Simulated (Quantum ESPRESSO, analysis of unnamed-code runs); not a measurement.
Computed results, one entry a study. Some values are withheld and marked by numbers in brackets.

**KBr (Fm-3m):P_Br (−2), modes by finite differences (Quantum ESPRESSO)**

The cell holds 64 atoms: 32 K, 31 Br and 1 P. Cell: a = 13.343 Å, b = 13.343 Å, c = 13.343 Å, α = 90.0°, β = 90.0°, γ = 90.0°. It derives from KBr. Nearest the centre at fractional (0.250, 0.500, 0.500): P31 at 0.01 Å, K57 at 3.06 Å, K27 at 3.07 Å, K19 at 3.07 Å, K28 at 3.07 Å, K12 at 3.07 Å, K25 at 3.07 Å, Br53 at 4.87 Å. The cell carries charge −2.

- method: Quantum ESPRESSO plane-wave DFT, PBE, GBRV 1.5 PBE potentials; relaxation of all atoms of a defect supercell at fixed charge in a uniform background (and 2 further levels or steps)
- program: Quantum ESPRESSO 7.5 and analysis of the unnamed code runs 0.2.0
- settings of one run: cutoff 612.256 eV, 264 bands, valence K: 9.0, Br: 7.0, P: 5.0 e, potential kinds K: us, Br: us, P: us
- cost: 43 runs, 3.7 h in all on 4 MPI ranks of Arm Neoverse V1, shared host (the runs of this entry)
- notes: The cell carries charge −2 in a uniform background. Limits: harmonic modes at zero temperature, one cell at the zone centre, and PBE’s own bond lengths, which move frequencies by a few per cent; hydrogen in a bridge or a short hydrogen bond is strongly anharmonic, and modes on the outer displaced atoms depend on the cut.
- atoms displaced: 7
- highest modes: [1]
- highest mode lies on: P31, share 0.73

Q: Give the missing entries.

[1] highest modes (K32PBr31 (P_Br)): 207 (3 modes), 147, 127 (2 modes), 99 (6 modes) cm⁻¹. The highest mode lies at 207 cm⁻¹, with a share of 0.73 on P31.

[Hosts, paths, dates, database ids (printed as entryN), source tags and the programs' standing remarks are cut or masked in the printed files.]
